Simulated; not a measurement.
# 1T-HfSSe monolayer in a perpendicular field, part 2 of 2

Wanted: the out-of-plane response of the 1T-HfSSe monolayer. A positive field points along +c.

Plane-wave DFT, PBE-D3(BJ), built-in PAW (the session's first sound run).

So far. Step 7 (Atoms held, field 0.25 V/Å): The dipole is 0.0810 e·Å, and the gap 0.740 eV. Step 8 (Single point, field -0.25 V/Å): The dipole is -0.0795 e·Å, and the gap 0.715 eV.

### Step 9. Response, atoms held (continued)

The smaller of the gaps on the path and on the k-mesh, counted as 0 under 0.03 eV. Gap against applied field:

| applied field (V/Å) | gap (eV) |
| --- | --- |
| -0.250 | 0.715 |
| -0.030 | 0.726 |
| 0.000 | 0.727 |
| 0.030 | 0.729 |
| 0.150 | 0.735 |
| 0.250 | 0.741 |

By hand: between -0.03 and 0.03 V/Å the dipole changes by 0.01926 e·Å, a slope of 0.3209 e·Å²/V. A perfect conductor of thickness t has p = ε₀AEt, so t = 180.95 × 0.3209 / 11.693 = 4.97 Å (e/ε₀ = 180.95 V·Å, A in Å²).

The induced dipole is that of a conductor 4.97 Å thick.

### Step 10. With spin-orbit coupling, k-mesh 12×12×1

This step: plane-wave DFT, PBE, fully relativistic PAW with spin-orbit coupling.

Heavy atoms split their bands by spin-orbit coupling, so this run uses fully relativistic files and two-component states.

Contents of input.yaml:

```yaml
crystal:
  lattice:
    - [3.6745319961, 0.0, 0.0]
    - [-1.837265998, 3.1822380556, 0.0]
    - [0.0, 0.0, 21.0368848349]
  atoms:
    - { symbol: Se, position: [0.6666666667, 0.3333333333, 0.4278199967] }
    - { symbol: Hf, position: [0.0, 0.0, 0.5055679136] }
    - { symbol: S, position: [0.3333333333, 0.6666666667, 0.5721800033] }
kpoints:
  mp_grid: { grid: [12, 12, 1] }
  band_path: { path: [[0, 0, 0], [0.12, 0, 0]], npoints: 24 }
hamiltonian:
  xc: pbe
  pseudopotentials: { kind: paw_fr }
magnetization:
  noncollinear: true
  spin_orbit: true
scf:
  occupations: { method: fermi_dirac, width: 0.02585 }
  convergence: { dr2_threshold: 1.0e-09 }
efield:
  axis: 3
  dipole_correction: true
  ramp_position: 0.97
  ramp_width: 0.06
  amplitude: 0
output:
  write_potential: true
  write_density: true
  volumetric_format: npy
```

Launch:

```
> dft run input.yaml --threads 4 --pin off --max-ram 6144MiB --backend cpu --events-out ev --progress --plain --runs-dir out
```

Elapsed: 32 s, on 4 threads of Intel Xeon Platinum 8175M at 2.50GHz (Skylake/Cascade Lake), shared host; peak memory 1.7 GiB; 2.1 min of CPU time.

Numbers from this step:

- dipole along the normal: 1.77e-4 e·Å
- gap along the path: 1.419 eV
- smallest direct gap along the path: 1.433 eV
- gap, the smaller of path and mesh: 0.5989 eV

The electronic bands at the labelled points (eV, zero at the Fermi level of the run, which the smearing sets inside the gap):

| point | band 45 | band 46 | band 47 | band 48 | band 49 | band 50 | band 51 | band 52 |
| --- | --- | --- | --- | --- | --- | --- | --- | --- |
| Γ | -0.54 | -0.54 | -0.28 | -0.28 | 1.15 | 1.15 | 1.20 | 1.20 |
| halfway | -0.82 | -0.76 | -0.50 | -0.48 | 1.20 | 1.21 | 1.33 | 1.33 |
| end | -1.47 | -1.20 | -0.81 | -0.77 | 1.14 | 1.16 | 1.66 | 1.66 |

The gap is 0.60 eV. The band edges sampled here don't span that gap, so no ionisation energy or affinity is read off.

### Step 11. Spin splitting near the zone centre, field 0

This step: plane-wave DFT, PBE, fully relativistic PAW with spin-orbit coupling; spin splitting near the zone centre.

Levels that meet at the zone centre are followed outwards; a split that grows in proportion to k gives the Rashba parameter as ΔE/2k.

This step gave:

```yaml
largest_split_over_2k_that_stays_linear_in_k: 0.1148 eV Å
```

Groups of levels that meet at the zone centre and whose split, tested at two k, grows in proportion to k or stays under 1 meV; groups that fail this test are left out. Spin splitting, by row:

| level at the first point (eV from the Fermi level) | states | split at k = 0.030 1/A (eV) | split over 2k (eV Å) |
| --- | --- | --- | --- |
| 1.151 | 2 | 0.0068 | 0.1148 |
| 1.821 | 2 | 0.0021 | 0.03545 |

### Step 12. With spin-orbit coupling, k-mesh 12×12×1, field 0.3 V/Å

This step: plane-wave DFT, PBE, fully relativistic PAW with spin-orbit coupling.

The same in a field along the normal.

Edit input.yaml of step 10 so:

```diff
@@ -26,3 +26,3 @@
   ramp_width: 0.06
-  amplitude: 0
+  amplitude: 0.3
 output:
```

Run time: 33 s. Hardware: 4 threads; peak memory 1.7 GiB.

This step gave:

```
dipole along the normal            : 0.09654 e·Å
gap along the path                 : 1.427 eV
smallest direct gap along the path : 1.443 eV
gap, the smaller of path and mesh  : 0.6139 eV
```

The dipole is 0.0965 e·Å, and the gap 0.614 eV.

### Step 13. Spin splitting near the zone centre, field 0.3 V/Å

This step: plane-wave DFT, PBE, fully relativistic PAW with spin-orbit coupling; spin splitting near the zone centre.

Numbers from this step:

| Property | Result |
| --- | --- |
| largest split over 2k that stays linear in k | 0.1266 eV Å |

### Step 14. Varying the input

This step: plane-wave DFT, PBE-D3(BJ), built-in PAW.

A run with a changed input: it repeats the earlier run at 0.03 V/Å with efield.dipole_correction from true to false.

input.yaml, the sections that differ from step 12:

```yaml
kpoints:
  mp_grid: { grid: [18, 18, 1] }
  band_path:
    path: [[0, 0, 0], [0.5, 0, 0], [0.33333333, 0.33333333, 0], [0, 0, 0]]
    npoints: 16
hamiltonian:
  xc: pbe
  dispersion: d3bj
scf:
  occupations: { method: fermi_dirac, width: 0.02585 }
  convergence: { dr2_threshold: 1.0e-10 }
efield:
  axis: 3
  dipole_correction: false
  ramp_position: 0.97
  ramp_width: 0.06
  amplitude: 0.03
# crystal, output: as in step 12
# magnetization: removed
```

It took 10 s on 4 threads; peak memory 0.72 GiB; 39 s of CPU time.

| quantity | this run | earlier run | difference |
| --- | --- | --- | --- |
| dipole along the normal (e·Å) | 0.01359 | 0.01038 | 0.0032 |
| gap along the path (eV) | 0.7295 | 0.7290 | 5.2e-4 |
| smallest direct gap along the path (eV) | 1.601 | 1.601 | 3.3e-4 |

With the dipole correction off, the periodic images add a field of their own to the typed one.

What moves beyond 0.01 in its unit (for the dipole 0.5 % and 5e-5 e·Å): dipole along the normal (+0.00321 e·Å).

These numbers are not those of the isolated slab.

### Step 15. Results

* gap without field: 0.727 eV
* ionisation energy, upper face: 5.71 eV
* electron affinity, upper face: 4.98 eV
* equivalent conductor thickness, atoms held: 4.97 Å
* largest split over 2k that stays linear in k at 0 V/Å: 0.115 eV Å
* largest split over 2k that stays linear in k at 0.3 V/Å: 0.127 eV Å

**Reading.** The induced dipole equals that of a perfect conductor 4.97 Å thick, while the outer atoms lie 3.04 Å apart; an out-of-plane ε follows only once a thickness t is chosen, by 1 − 1/ε = 4.97 Å / t. The gap goes from 0.73 eV to 0.71 eV at -0.25 V/Å. Semilocal functionals give gaps that are too small, and excitons are not included. The field series itself is without spin-orbit coupling.

[Logs are printed without paths, hosts, clocks, repeated set-up lines and the standing remarks that a program may print on its own settings, such as how far it seeks lower states.]

[Hosts, paths, dates, database ids (printed as entryN), source tags and the programs' standing remarks are cut or masked in the printed files.]

[Maps of the electrostatic potential energy from the program leave out the sawtooth potential of an applied field or a dipole correction, so their vacuum need not be flat; planar profiles and work functions include it.]
